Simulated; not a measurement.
## Mo(100) with 4 layers of random Mo-Au, 2x2: scattering by chemical disorder

Wanted: resistance against the alloy's length, first Mo(100) with 4 layers of random Mo-Au, 2x2.

Calculated with an electronic-structure code; plane-wave DFT, PBE, PAW files; ballistic transport by layer matching (Landauer), zero bias; PAW set soft_1.

Most raw output is cut from this account.

## (1) Starting point

The cell holds 56 atoms: 44 Mo and 12 Au. Its edges and angles: a = 6.294 Å, b = 6.294 Å, c = 22.029 Å, α = 90.0°, β = 90.0°, γ = 90.0°. It derives from Mo. Regions: lead, 40 atoms (40 Mo); scattering region, 16 atoms (12 Au and 4 Mo). The structure is stacked along c, and the current runs across the ab planes.

## (2) With 4 alloy layers

In 4 layers a share of 0.75 of the sites is given to Au at random. The layers about the cell's end stay perfect and serve as the lead. Energies from -0.05 to 0.05 eV in steps of 0.05 eV are too few for the program's thermal sum, so it prints no conductance; for a metal the transmission near the Fermi level serves, at a fraction of the cost.

Input file input.yaml:

```yaml
crystal:
  lattice:
    - [6.294, 0.0, 0.0]
    - [0.0, 6.294, 0.0]
    - [0.0, 0.0, 22.029]
  atoms:
    - { symbol: Mo, position: [0.0, 0.0, 0.0357142857] }
    - { symbol: Mo, position: [0.0, 0.5, 0.0357142857] }
    - { symbol: Mo, position: [0.5, 0.0, 0.0357142857] }
    - { symbol: Mo, position: [0.5, 0.5, 0.0357142857] }
    - { symbol: Mo, position: [0.25, 0.25, 0.1071428571] }
    - { symbol: Mo, position: [0.25, 0.75, 0.1071428571] }
    - { symbol: Mo, position: [0.75, 0.25, 0.1071428571] }
    - { symbol: Mo, position: [0.75, 0.75, 0.1071428571] }
[... 44 atom lines left out ...]
    - { symbol: Mo, position: [0.25, 0.25, 0.9642857143] }
    - { symbol: Mo, position: [0.25, 0.75, 0.9642857143] }
    - { symbol: Mo, position: [0.75, 0.25, 0.9642857143] }
    - { symbol: Mo, position: [0.75, 0.75, 0.9642857143] }
kpoints:
  mp_grid: { grid: [4, 4, 1] }
hamiltonian:
  xc: pbe
  pseudopotentials: { kind: paw, paw: { folder: soft_1 } }
scf:
  occupations: { method: fermi_dirac, width: 0.1 }
output:
  transmission: { leads: [[0, 4]], kmesh: [8, 8], e_range: [-0.05, 0.05], de: 0.05 }
  write_potential: true
  write_density: true
  volumetric_format: npy
```

The run is started by

```
$ dft run input.yaml --threads 4 --pin off --max-ram 15360MiB --backend cpu --events-out ev --progress --plain --runs-dir out
```

Elapsed: 7.6 min, on 4 threads of Arm Neoverse V1, shared host; peak memory 8 GiB.

This step gave:

```
free energy                                    : -375871.6508 eV
energy at zero smearing                        : -375870.9162 eV
Fermi energy                                   : 21.64 eV
cell area                                      : 39.61 Å²
transmission per spin nearest the Fermi level  : 1.850
open channels per spin nearest the Fermi level : 6.594
step of the lead's potential                   : 16.1 meV
```

Per spin. Table of transmission, zone mean by energy, zero at the Fermi level:

```
energy (eV)  transmission, zone mean
    -0.0500                     1.95
     0.0000                     1.85
     0.0500                     1.98
```

Per spin. Table of open channels, zone mean, lead by energy, zero at the Fermi level:

```
energy (eV)  open channels, zone mean, lead
    -0.0500                            6.59
     0.0000                            6.59
     0.0500                            6.84
```

Transmission over k1 and k2. At 0.0000 eV from the Fermi level.

Ten even steps from '0' (0.00) to '9' (4.57):
```
00133210
21169721
23689972
13999993
22799863
21279611
00123310
00221220
```
Columns: k1 (b1) from -0.5 to 0.375; rows upwards: k2 (b2) from -0.5 to 0.375.

Open channels over k1 and k2. At 0.0000 eV from the Fermi level.

Ten even steps from '_' (0.0) to '@' (15.0):
```
____..--==--..__
::..--##@@##--..
::--##@@@@@@##--
::==@@@@@@@@@@==
::--##@@@@@@##--
::..--##@@##--..
____..--==--..__
____::::::::::__
```
Columns: k1 (b1) from -0.5 to 0.375; rows upwards: k2 (b2) from -0.5 to 0.375.

Over the solved energies the transmission per spin lies between 1.85 and 1.98, out of 6.68 channels of the lead on average (up to 6.84).

## (3) With 8 alloy layers

In 8 layers a share of 0.75 of the sites is given to Au at random. A fresh draw is used; the growth of the resistance with length is what counts.

System of this step: Mo(100) with 8 layers of random Mo-Au, 2x2. The cell holds 72 atoms: 48 Mo and 24 Au. Cell: a = 6.294 Å, b = 6.294 Å, c = 28.323 Å, α = 90.0°, β = 90.0°, γ = 90.0°. It derives from Mo. Regions: lead, 40 atoms (40 Mo); scattering region, 32 atoms (8 Mo and 24 Au). The structure is stacked along c, and the current runs across the ab planes.

Input file input.yaml:

```yaml
crystal:
  lattice:
    - [6.294, 0.0, 0.0]
    - [0.0, 6.294, 0.0]
    - [0.0, 0.0, 28.323]
  atoms:
    - { symbol: Mo, position: [0.0, 0.0, 0.0277777778] }
    - { symbol: Mo, position: [0.0, 0.5, 0.0277777778] }
    - { symbol: Mo, position: [0.5, 0.0, 0.0277777778] }
    - { symbol: Mo, position: [0.5, 0.5, 0.0277777778] }
    - { symbol: Mo, position: [0.25, 0.25, 0.0833333333] }
    - { symbol: Mo, position: [0.25, 0.75, 0.0833333333] }
    - { symbol: Mo, position: [0.75, 0.25, 0.0833333333] }
    - { symbol: Mo, position: [0.75, 0.75, 0.0833333333] }
[... 60 atom lines left out ...]
    - { symbol: Mo, position: [0.25, 0.25, 0.9722222222] }
    - { symbol: Mo, position: [0.25, 0.75, 0.9722222222] }
    - { symbol: Mo, position: [0.75, 0.25, 0.9722222222] }
    - { symbol: Mo, position: [0.75, 0.75, 0.9722222222] }
kpoints:
  mp_grid: { grid: [4, 4, 1] }
hamiltonian:
  xc: pbe
  pseudopotentials: { kind: paw, paw: { folder: soft_1 } }
scf:
  occupations: { method: fermi_dirac, width: 0.1 }
output:
  transmission: { leads: [[0, 4]], kmesh: [8, 8], e_range: [-0.05, 0.05], de: 0.05 }
  write_potential: true
  write_density: true
  volumetric_format: npy
```

The job ended after 22 min (4 threads; peak memory 8.6 GiB).

Numbers from this step:

* free energy: -553504.9379 eV
* energy at zero smearing: -553504.0835 eV
* Fermi energy: 21.89 eV
* transmission per spin nearest the Fermi level: 1.243
* step of the lead's potential: 8.1 meV

Per spin. Table of transmission, zone mean by energy, zero at the Fermi level:

```
energy (eV)  transmission, zone mean
    -0.0500                     1.28
     0.0000                     1.24
     0.0500                     1.19
```

Over the solved energies the transmission per spin lies between 1.19 and 1.28, out of 6.67 channels of the lead on average (up to 6.84).

## (4) With 12 alloy layers

In 12 layers a share of 0.75 of the sites is given to Au at random. A fresh draw is used; the growth of the resistance with length is what counts.

System of this step: Mo(100) with 12 layers of random Mo-Au, 2x2. The cell holds 88 atoms: 52 Mo and 36 Au. Cell: a = 6.294 Å, b = 6.294 Å, c = 34.617 Å, α = 90.0°, β = 90.0°, γ = 90.0°. It derives from Mo. Regions: lead, 40 atoms (40 Mo); scattering region, 48 atoms (36 Au and 12 Mo). The structure is stacked along c, and the current runs across the ab planes.

Input file input.yaml:

```yaml
crystal:
  lattice:
    - [6.294, 0.0, 0.0]
    - [0.0, 6.294, 0.0]
    - [0.0, 0.0, 34.617]
  atoms:
    - { symbol: Mo, position: [0.0, 0.0, 0.0227272727] }
    - { symbol: Mo, position: [0.0, 0.5, 0.0227272727] }
    - { symbol: Mo, position: [0.5, 0.0, 0.0227272727] }
    - { symbol: Mo, position: [0.5, 0.5, 0.0227272727] }
    - { symbol: Mo, position: [0.25, 0.25, 0.0681818182] }
    - { symbol: Mo, position: [0.25, 0.75, 0.0681818182] }
    - { symbol: Mo, position: [0.75, 0.25, 0.0681818182] }
    - { symbol: Mo, position: [0.75, 0.75, 0.0681818182] }
[... 76 atom lines left out ...]
    - { symbol: Mo, position: [0.25, 0.25, 0.9772727273] }
    - { symbol: Mo, position: [0.25, 0.75, 0.9772727273] }
    - { symbol: Mo, position: [0.75, 0.25, 0.9772727273] }
    - { symbol: Mo, position: [0.75, 0.75, 0.9772727273] }
kpoints:
  mp_grid: { grid: [4, 4, 1] }
hamiltonian:
  xc: pbe
  pseudopotentials: { kind: paw, paw: { folder: soft_1 } }
scf:
  occupations: { method: fermi_dirac, width: 0.1 }
output:
  transmission: { leads: [[0, 4]], kmesh: [8, 8], e_range: [-0.05, 0.05], de: 0.05 }
  write_potential: true
  write_density: true
  volumetric_format: npy
```

The job ended after 34 min (4 threads; peak memory 9.3 GiB; 2.2 h of CPU time).

This step gave:

| Property | Result |
| --- | --- |
| free energy | -731135.9045 eV |
| energy at zero smearing | -731134.8026 eV |
| Fermi energy | 22.05 eV |
| transmission per spin nearest the Fermi level | 0.7687 |

Per spin. Transmission, zone mean against energy, zero at the Fermi level:

```csv
energy (eV),"transmission, zone mean"
-0.0500,0.849
0.0000,0.769
0.0500,0.751
```

Over the solved energies the transmission per spin lies between 0.751 and 0.849, out of 6.64 channels of the lead on average (up to 6.78).

## (5) Resistance against length

This step: plane-wave DFT, PBE, PAW files; ballistic transport by layer matching (Landauer), zero bias; residual resistivity from the slope of the area resistance, atoms on the host's lattice; PAW set soft_1.

This step gave:

| Quantity | Value |
| --- | --- |
| resistivity | 303.3 µΩ cm |
| intercept | -0.1667 fΩ m² |
| scatter about the fit | 0.2033 fΩ m² |

Resistance, by row:

```csv
run,length (Å),T,channels N,RA (fΩ m²)
n4,6.294,1.928,6.677,1.886
n8,12.59,1.238,6.667,3.364
n12,18.88,0.7896,6.635,5.704
```

Table of area resistance by length of the alloy:

```
length of the alloy (Å)  area resistance (fΩ m²)
                   6.29                     1.89
                  12.59                     3.36
                  18.88                     5.70
```

The area resistance goes from 1.9 to 5.7 fΩ m² between 6.3 and 18.9 Å, a slope of 303 µΩ cm.

By hand from the end points: (5.704 − 1.886) fΩ m² / (18.88 − 6.29) Å = 303 µΩ cm, since 1 fΩ m² per Å is 1000 µΩ cm.

## (6) Results

```yaml
resistivity_from_the_slope: 303 µΩ cm
area_resistance_over_6p29_a: 1.89 fΩ m²
area_resistance_over_12p6_a: 3.36 fΩ m²
area_resistance_over_18p9_a: 5.70 fΩ m²
```

**Reading.** The slope gives 303 µΩ cm. The points scatter by 0.20 fΩ m² about the line, with one random draw a length in a 2x2 cell, so the slope is a rough value. Read with a model of isotropic scattering on a spherical Fermi surface and the lead's 1.3×10¹⁵ S/m², this slope means a mean free path near 1.9 Å (a rough figure, since the alloy's own channel count differs); over these lengths the model's slope is within 3 % of its bulk resistivity, though a free path of a few ångströms strains the picture. The atoms sit on the host's lattice, so scattering by size misfit is left out. With 75 % of Au, whose own structure is another, this is a hypothetical phase. Spin-orbit coupling is left out, which matters for Au.

[Logs are printed without paths, hosts, clocks, repeated set-up lines and the standing remarks that a program may print on its own settings, such as how far it seeks lower states.]

[Hosts, paths, dates, database ids (printed as entryN), source tags and the programs' standing remarks are cut or masked in the printed files.]
